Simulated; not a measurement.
# SnP2O7 (P-1):V_O (site 1), thermodynamic levels from a 80-atom cell

Aim: at which Fermi levels does V_O (site 1) in SnP2O7 (P-1) change its charge? The model is a cell of 80 host atoms with 1 O taken out.

Main program and level: unnamed code; place-levels on PBEsol runs: charge-transition levels and formation energies with image-charge correction and potential alignment at the atomic sites.

### 1. The structure

The cell holds 79 atoms: 8 Sn, 16 P and 55 O. Cell: a = 13.590 Å, b = 10.078 Å, c = 10.063 Å, α = 119.1°, β = 111.6°, γ = 89.7°. It derives from SnP2O7 (space group P-1). Nearest the centre at fractional (0.580, 0.556, 0.467): P20 at 1.53 Å, Sn1 at 2.04 Å, O67 at 2.48 Å, O71 at 2.53 Å, O79 at 2.54 Å, O44 at 2.82 Å, O25 at 2.87 Å, O52 at 2.88 Å.

Screening for the image-charge correction: ε∞ = (2.80, 2.77, 2.75), ε0 = principal values (6.08, 6.10, 6.49), from a response run on this crystal (DFPT, PBEsol) at that run's own cell.

The cell's shortest repeat is 10.1 Å.

### 2. The runs of each charge state

Levels follow from differences of total energies between charge states, each relaxed by itself.

Each atom starts 0.05 Å or so off its site in a random direction. Forces are taken at one point at (¼, ¼, ¼). The cell holds 1 electron more than the neutral one, with a uniform background that keeps it neutral on the whole. The electron count is odd, so at least one spin is unpaired; this run locks the moment at 1 μB.

The sampling was tested on the host first: at the k-points planned (1x1x1 shifted 0.25 0.25 0.25) its energy lies -0.001 eV an atom from the dense-mesh value, under the bound of 0.02 eV set for this test; that bounds the host's error, not the defect's.

One of the inputs; charge, spin and start change from state to state.

Input file qm1_M1.relax/input.yaml:

```yaml
crystal:
  lattice:
    - [-4.79405596, 9.90479183, 7.97434324]
    - [5.1340544, -3.74162659, 7.82332992]
    - [5.06851155, 3.70418079, -7.86518711]
  atoms:
    - { symbol: Sn, position: [0.47326112, 0.48770827, 0.22837775] }
    - { symbol: Sn, position: [0.47326112, 0.98770827, 0.72837775] }
[... 5 atom lines left out ...]
    - { symbol: Sn, position: [0.52673888, 0.51229173, 0.77162225] }
[... 4 atom lines left out ...]
    - { symbol: P, position: [0.38167676, 0.29539679, 0.36116541] }
[... 5 atom lines left out ...]
    - { symbol: P, position: [0.61832324, 0.20460321, 0.13883459] }
    - { symbol: P, position: [0.61832324, 0.70460321, 0.63883459] }
[... 3 atom lines left out ...]
    - { symbol: P, position: [0.8611952, 0.79412453, 0.81723783] }
    - { symbol: O, position: [0.38244246, 0.32553944, 0.2267185] }
[... 3 atom lines left out ...]
    - { symbol: O, position: [0.36769669, 0.41585499, 0.98953469] }
[... 1 atom line left out ...]
    - { symbol: O, position: [0.86769669, 0.41585499, 0.48953469] }
[... 1 atom line left out ...]
    - { symbol: O, position: [0.43911721, 0.16736697, 0.36824172] }
[... 10 atom lines left out ...]
    - { symbol: O, position: [0.56917027, 0.65175757, 0.2422169] }
[... 2 atom lines left out ...]
    - { symbol: O, position: [0.6225848, 0.36178718, 0.69702219] }
[... 4 atom lines left out ...]
    - { symbol: O, position: [0.41996294, 0.44414296, 0.53338163] }
[... 4 atom lines left out ...]
    - { symbol: O, position: [0.3774152, 0.63821282, 0.30297781] }
[... 1 atom line left out ...]
    - { symbol: O, position: [0.8774152, 0.63821282, 0.80297781] }
[... 7 atom lines left out ...]
    - { symbol: O, position: [0.74102155, 0.76927287, 0.68789263] }
[... 2 atom lines left out ...]
    - { symbol: O, position: [0.56088279, 0.33263303, 0.13175828] }
    - { symbol: O, position: [0.56088279, 0.83263303, 0.63175828] }
[... 6 atom lines left out ...]
    - { symbol: O, position: [0.61755754, 0.17446056, 0.2732815] }
    - { symbol: O, position: [0.61755754, 0.67446056, 0.7732815] }
  host:
    repeats: [1, 1, 1]
    atoms:
      - { symbol: Sn, position: [0.47326112, 0.48770827, 0.22837775] }
      - { symbol: Sn, position: [0.47326112, 0.98770827, 0.72837775] }
      # ... 78 more atoms of the perfect host
total_charge: -1
basis:
  ecutwfc: 420
  xc_grid: 2
hamiltonian:
  xc: pbesol
kpoints:
  mp_grid: { grid: [1, 1, 1], shift: [0.25, 0.25, 0.25] }
magnetization:
  spin_polarized: true
  initial_magnetization: 1
  spin_locking: { lock_magnetization: hard }
scf:
  occupations: { method: fixed }
  max_iter: 60
output:
  forces: true
  charged_corrections:
    epsilon: [2.8, 2.77, 2.75]
    static_epsilon: [[6.3, 0.2, -0.02], [0.2, 6.28, -0.03], [-0.02, -0.03, 6.1]]
    defect_position: [0.580037, 0.555857, 0.466618]
relax:
  f_tol: 0.02
  max_steps: 80
  random_displacement: { amplitude: 0.05, seed: 750 }
checkpoint:
  write: "../qm1_M1.relax.run"
  compress: false
  write_wavefunctions: true
  write_every: 100000
```

Run with:

```bash
$ dft run input.yaml --threads 4 --pin off --max-ram 15073MiB --backend cpu --events-out ev --progress --plain --runs-dir out
```

Defect states can disperse in a cell of this size, so the energy is taken again at a 2×2×2 shifted mesh, on the relaxed structure.

The run of this state that the levels use, under PBEsol:

Input file qm1_M1.point/input.yaml:

```yaml
crystal:
  checkpoint: "../qm1_M1.relax.run"
  host: checkpoint
total_charge: -1
basis:
  ecutwfc: 420
  xc_grid: 2
hamiltonian:
  xc: pbesol
kpoints:
  mp_grid: { grid: [2, 2, 2], shift: [0.5, 0.5, 0.5] }
magnetization:
  spin_polarized: true
  initial_magnetization: 1
  spin_locking: { lock_magnetization: hard }
scf:
  occupations: { method: fermi_dirac, width: 0.01 }
  max_iter: 60
output:
  forces: true
  eigenvalues: true
  charged_corrections:
    epsilon: [2.8, 2.77, 2.75]
    static_epsilon: [[6.3, 0.2, -0.02], [0.2, 6.28, -0.03], [-0.02, -0.03, 6.1]]
    defect_position: [0.580037, 0.555857, 0.466618]
  eigenstates: { localisation: true }
  populations: true
  efg: {}
checkpoint:
  read: "../qm1_M1.relax.run"
  write: "../qm1_M1.point.run"
  compress: false
  write_wavefunctions: false
  write_every: 100000
```

Relaxations under PBEsol at one point at (¼, ¼, ¼); times on 4 threads of Arm Neoverse V2, shared host:

| charge | moment (μB) | occupations | outcome | steps | largest displacement against the far atoms (Å) | time |
| --- | --- | --- | --- | --- | --- | --- |
| −1 | 1 | fixed | converged | 13 | 0.26 | 7.7 min |
| 0 | 0 | fixed | converged | 9 | 0.27 | 2.9 min |
| +1 | 1 | fixed | converged | 11 | 0.30 | 7 min |
| +2 | 0 | fixed | converged | 13 | 0.74 | 5 min |

Single points under PBEsol at a 2×2×2 shifted mesh; times on 4 threads of Arm Neoverse V2, shared host:

| charge | moment (μB) | occupations | outcome | time |
| --- | --- | --- | --- | --- |
| −1 | 1 | fermi-dirac | converged | 4.8 min |
| 0 | 0 | fermi-dirac | converged | 2.3 min |
| +1 | 1 | fermi-dirac | converged | 5.4 min |
| +2 | 0 | fermi-dirac | converged | 2.3 min |

Distances (Å) from the ideal centre to the nearest atoms after relaxation with PBEsol:

| charge | moment (μB) | 1. | 2. | 3. | 4. | 5. | 6. |
| --- | --- | --- | --- | --- | --- | --- | --- |
| −1 | 1 | P 1.37 | Sn 1.89 | O 2.48 | O 2.49 | O 2.52 | O 2.82 |
| 0 | 0 | P 1.34 | Sn 1.80 | O 2.29 | O 2.30 | O 2.59 | O 2.74 |
| +1 | 1 | P 1.67 | Sn 2.28 | O 2.51 | O 2.57 | O 2.59 | O 2.59 |
| +2 | 0 | P 2.23 | Sn 2.34 | O 2.48 | O 2.48 | O 2.53 | O 2.60 |

### 3. place-levels, PBEsol

A charged cell interacts with its images and the background, and its potential has another zero than the host's. place-levels removes the first by a point-charge model, screened by the static dielectric constant since the ions have relaxed around the charge, and the second by comparing potentials at atoms far from the defect.

The host is a run of the defect-free crystal in the same cutoffs, grids and k-points, so that basis and sampling errors cancel in part in the differences. Its band edges come from a run of the primitive cell that searches the zone for them. Chemical potentials are energies per atom of O (O2 molecule), run with the same functional and cutoff.

Input file levels.point.yaml:

```yaml
host:
  run: host.point.run
  levels_from: { run: edges.point.run }
states: [qm1_M1.point.run, q0.point.run, qp1_M1.point.run, qp2.point.run]
geometry_from:
  qm1_M1.point.run: qm1_M1.relax.run
  q0.point.run: q0.relax.run
  qp1_M1.point.run: qp1_M1.relax.run
  qp2.point.run: qp2.relax.run
  host.point.run: host.relax.run
chemical_potentials:
  O:
    energy: -558.282649
    dataset: "<sha256 of the dataset>"
epsilon: [2.8, 2.77, 2.75]
static_epsilon:
  - [6.3, 0.2, -0.02]
  - [0.2, 6.28, -0.03]
  - [-0.02, -0.03, 6.1]
vertical:
  - { from: qm1_M1.point.run, to: qm1_M1.point_neutral.run }
  - { from: qp1_M1.point.run, to: qp1_M1.point_neutral.run }
  - { from: qp2.point.run, to: qp2.point_neutral.run }
```

Run with:

```bash
$ dft place-levels levels.point.yaml -- --threads 4 --pin off --max-ram 15073MiB
```

Numbers of over 12 decimals in the logs are rounded to 6 here.

What it wrote:

```text
[... repeated set-up lines and file paths are left out, and long positions are rounded to six places ...]
(+2/+1) 1.118 eV above the valence edge, 3.055 eV under the conduction edge; not on the lower envelope
(+1/0) 0.919 eV above the valence edge, 3.254 eV under the conduction edge; not on the lower envelope
(0/-1) 3.837 eV above the valence edge, 0.336 eV under the conduction edge
(+2/0) 1.018 eV above the valence edge, 3.155 eV under the conduction edge: charges between them are lowest nowhere
formation energy of charge +2: +2.137 eV with the Fermi level at the valence edge
formation energy of charge +1: +3.255 eV with the Fermi level at the valence edge
formation energy of charge 0: +4.174 eV with the Fermi level at the valence edge
formation energy of charge -1: +8.011 eV with the Fermi level at the valence edge
vertical -1 to 0: no energy, since no alignment is typed
  the change from vertical[0].from (qm1_M1.point.run) to vertical[0].to (qm1_M1.point_neutral.run): by its potential at epsilon [2.8, 2.77, 2.75] it stands at 0.513 0.559 0.303, with an rms radius of about 2.6 Å (1.1 1.7 1.7 Å across the planes of the cell's [...]
vertical +1 to 0: no energy, since no alignment is typed
  the change from vertical[1].from (qp1_M1.point.run) to vertical[1].to (qp1_M1.point_neutral.run): by its spins about the atoms it stands at 0.623 0.738 0.685, with an rms radius of about 2.0 Å (1.3 1.1 1.1 Å across the planes of the cell's vectors); [...]
vertical +2 to 0: no energy, since no alignment is typed
  the change from vertical[2].from (qp2.point.run) to vertical[2].to (qp2.point_neutral.run): by its potential at epsilon [2.8, 2.77, 2.75] it stands at 0.550 0.694 0.715, with an rms radius of about 3.8 Å (2.1 2.1 2.3 Å across the planes of the cell's [...]
  edges by pbesol of host.levels_from (edges.point.run), its mesh sampled to repeats of 30.61 Å (the valence edge +0.012 eV and the conduction edge -0.190 eV from those of the host's own run), gap 4.173 eV; the host is sampled to repeats of 20.41 Å
  the defect's cells are sampled to repeats of 20.41 Å, like sampling
  charge +2: -90317.6448 eV with its correction of +0.765 eV, at epsilon [[6.3, 0.2, -0.02], [0.2, 6.28, -0.03], [-0.02, -0.03, 6.1]], aligned at sites: -0.2442 eV, mean over 43 atomic sites at or beyond 5.03 Å from the defect at [0.5800, 0.5559, 0.4666], [...]
  charge +1: -90313.5207 eV with its correction of +0.163 eV, at epsilon [[6.3, 0.2, -0.02], [0.2, 6.28, -0.03], [-0.02, -0.03, 6.1]], aligned at sites: -0.1499 eV, mean over 43 atomic sites at or beyond 5.03 Å from the defect at [0.5800, 0.5559, 0.4666], [...]
  charge 0: +0.000 eV for its dipole among its images, +0.092 omitted
  charge -1: -90302.7519 eV with its correction of +0.298 eV, at epsilon [[6.3, 0.2, -0.02], [0.2, 6.28, -0.03], [-0.02, -0.03, 6.1]], aligned at sites: +0.0156 eV, mean over 43 atomic sites at or beyond 5.03 Å from the defect at [0.5800, 0.5559, 0.4666], [...]
  of states[3] (qp2.point.run): it parts from the run at its places by a charge that spreads by about 2.3 Å along one vector (1.4 Å or more is wide), by its potential at epsilon [2.8, 2.77, 2.75], taken for that of held ions (one typed too small widens it), [...]
  of states[2] (qp1_M1.point.run): the far atoms show a dipole or second moment of the defect's charge, for which the correction takes or leaves out 0.09 eV: further moments aren't read, and the relaxed atoms' own pattern can pass for one, so compare a larger [...]
  of states[1] (q0.point.run): the far atoms show a dipole or second moment of the defect's charge, for which the correction takes or leaves out 0.092 eV: further moments aren't read, and the relaxed atoms' own pattern can pass for one, so compare a larger [...]
  of states[0] (qm1_M1.point.run): it parts from the run at its places by a charge that spreads by about 1.7 Å along one vector (1.4 Å or more is wide), by its potential at epsilon [2.8, 2.77, 2.75], taken for that of held ions (one typed too small widens [...]
  of vertical[0].from (qm1_M1.point.run): its displacements don't fall off away from the defect: farther atoms stand 0.022 Å off the host's places. [...]
  of vertical[0].to (qm1_M1.point_neutral.run): its displacements don't fall off away from the defect: farther atoms stand 0.022 Å off the host's places. [...]
  of vertical[1].from (qp1_M1.point.run): its displacements don't fall off away from the defect: farther atoms stand 0.03 Å off the host's places. [...]
  of vertical[1].to (qp1_M1.point_neutral.run): its displacements don't fall off away from the defect: farther atoms stand 0.03 Å off the host's places. [...]
  of vertical[2].from (qp2.point.run): its displacements don't fall off away from the defect: farther atoms stand 0.1 Å off the host's places. [...]
  of vertical[2].to (qp2.point_neutral.run): its displacements don't fall off away from the defect: farther atoms stand 0.1 Å off the host's places. [...]
```

Run time: 0.47 s. Hardware: 4 threads of Arm Neoverse V2, shared host.

Under PBEsol the gap is 4.17 eV, (+2/+1) 1.12, (+1/0) 0.92, (0/−1) 3.84 eV; the steps are inverted, so the lowest state changes at (+2/0) 1.02 eV.

Levels between the charges placed, in eV above the valence top:

|  | gap (eV) | (+2/+1) | (+1/0) | (0/−1) |
| --- | --- | --- | --- | --- |
| PBEsol | 4.17 | 1.12 | 0.92 | 3.84 |

Corrections by state:

| charge | moment (μB) | image terms and alignment (eV) | band filling (eV) | ε used | over the lowest of its charge, as the program ranks them, band filling apart (eV) |
| --- | --- | --- | --- | --- | --- |
| +2 | 0.0 | 0.765 | - | principal values (6.08, 6.10, 6.49) | 0.000 |
| +1 | 1.0 | 0.163 | - | principal values (6.08, 6.10, 6.49) | 0.000 |
| 0 | 0.0 | 0.000 | - | - | 0.000 |
| −1 | 1.0 | 0.298 | - | principal values (6.08, 6.10, 6.49) | 0.000 |

The charged structures listed were also run neutral, and place-levels reads from each pair, by the potential or the spins, how wide the charge is by which they differ; that can be the carrier of either run.

| charge | rms radius (Å) | spread where it is widest against the cell (Å) | wide from (Å) | reading |
| --- | --- | --- | --- | --- |
| +2 | 3.8 | 2.30 | 1.38 | wide |
| +1 | 2.0 | 1.07 | 1.38 | narrow |
| −1 | 2.6 | 1.73 | 1.38 | wide |

The neutral runs of these pairs need not share the spin of the lowest neutral state, and very wide values only mean spread over the cell.

From the program's caveats on the states, each cut to its opening words:

- charge +2: it parts from the run at its places by a charge that spreads by about 2.3 Å along one vector (1.4 Å or more is wide), by its potential at epsilon [2.8, 2.77, [...]
- charge +2: the far atoms show a dipole or second moment of the defect's charge, for which the correction takes or leaves out 0.176 eV: further moments aren't read, and [...]
- charge +2: its displacements don't fall off away from the defect: farther atoms stand 0.1 Å off the host's places
- charge +1 (1 μB), −1 (1 μB): the far atoms show a dipole or second moment of the defect's charge, for which the correction takes or leaves out 0.09 eV: further moments aren't read, and the [...]
- charge +1 (1 μB): its displacements don't fall off away from the defect: farther atoms stand 0.03 Å off the host's places
- charge 0: the far atoms show a dipole or second moment of the defect's charge, for which the correction takes or leaves out 0.092 eV: further moments aren't read, and [...]
- charge 0: its displacements don't fall off away from the defect: farther atoms stand 0.054 Å off the host's places
- charge −1 (1 μB): it parts from the run at its places by a charge that spreads by about 1.7 Å along one vector (1.4 Å or more is wide), by its potential at epsilon [2.8, 2.77, [...]
- charge −1 (1 μB): its displacements don't fall off away from the defect: farther atoms stand 0.022 Å off the host's places

Chemical potentials of the elements' reference phases, run alike. Formation energy by charge state (elemental references; gap 4.17 eV):

| charge | at valence top (eV) | at conduction bottom (eV) | correction included (eV) |
| --- | --- | --- | --- |
| +2 | 2.14 | 10.48 | 0.76 |
| +1 | 3.26 | 7.43 | 0.16 |
| 0 | 4.17 | 4.17 | 0.00 |
| −1 | 8.01 | 3.84 | 0.30 |

| Fermi level (eV) | lowest formation energy (eV) |
| --- | --- |
| 0.00 | 2.14 |
| 0.38 | 2.90 |
| 0.76 | 3.65 |
| 1.14 | 4.17 |
| 1.52 | 4.17 |
| 1.90 | 4.17 |
| 2.28 | 4.17 |
| 2.66 | 4.17 |
| 3.04 | 4.17 |
| 3.41 | 4.17 |
| 3.79 | 4.17 |
| 4.17 | 3.84 |

### 4. Effect of the sampling

The relaxations' own energies give the levels at their sampling, for comparison.

Input file levels.relax_mesh.yaml:

```yaml
host:
  run: host.relax.run
  levels_from: { run: edges.relax.run }
states: [qm1_M1.relax.run, q0.relax.run, qp1_M1.relax.run, qp2.relax.run]
chemical_potentials:
  O:
    energy: -558.282649
    dataset: "<sha256 of the dataset>"
```

Run with:

```bash
$ dft place-levels levels.relax_mesh.yaml -- --threads 4 --pin off --max-ram 15073MiB
```

What it wrote:

```text
[...]
(0/-1) 3.821 eV above the valence edge, 0.352 eV under the conduction edge
[...]
formation energy of charge +2: +2.145 eV with the Fermi level at the valence edge
formation energy of charge +1: +3.271 eV with the Fermi level at the valence edge
formation energy of charge 0: +4.205 eV with the Fermi level at the valence edge
formation energy of charge -1: +8.026 eV with the Fermi level at the valence edge
  edges by pbesol of host.levels_from (edges.relax.run), its mesh sampled to repeats of 30.61 Å (the valence edge +0.089 eV and the conduction edge -0.610 eV from those of the host's own run), gap 4.173 eV; the host is sampled to repeats of 16.88 Å
[... the lines on each state left out ...]
```

The job ended after 0.17 s (4 threads).

Levels between neighbouring charges, in eV above the valence top:

|  | gap (eV) | (+2/+1) | (+1/0) | (0/−1) |
| --- | --- | --- | --- | --- |
| one point at (¼, ¼, ¼) | 4.17 | 1.13 | 0.93 | 3.82 |
| a 2×2×2 shifted mesh | 4.17 | 1.12 | 0.92 | 3.84 |

Going from one point at (¼, ¼, ¼) to a 2×2×2 shifted mesh moves the levels that carry no band-filling term by up to 0.02 eV and formation energies against the elements by up to 0.03 eV.

(Continued in part 2 of 2.)

[Logs are printed without paths, hosts, clocks, repeated set-up lines and the standing remarks that a program may print on its own settings, such as how far it seeks lower states.]

[Hosts, paths, dates, database ids (printed as entryN), source tags and the programs' standing remarks are cut or masked in the printed files.]

[Where a table of states has a column of steps, it counts the stored structures, which are thinned; the runs took as many ionic steps or more.]

[A defect's name tells the site on which it was built; relaxed atoms can leave that site.]

[For some hosts the program warned that the k-mesh of the response run may be too coarse for force constants and the static dielectric constant; such warnings are not shown here.]
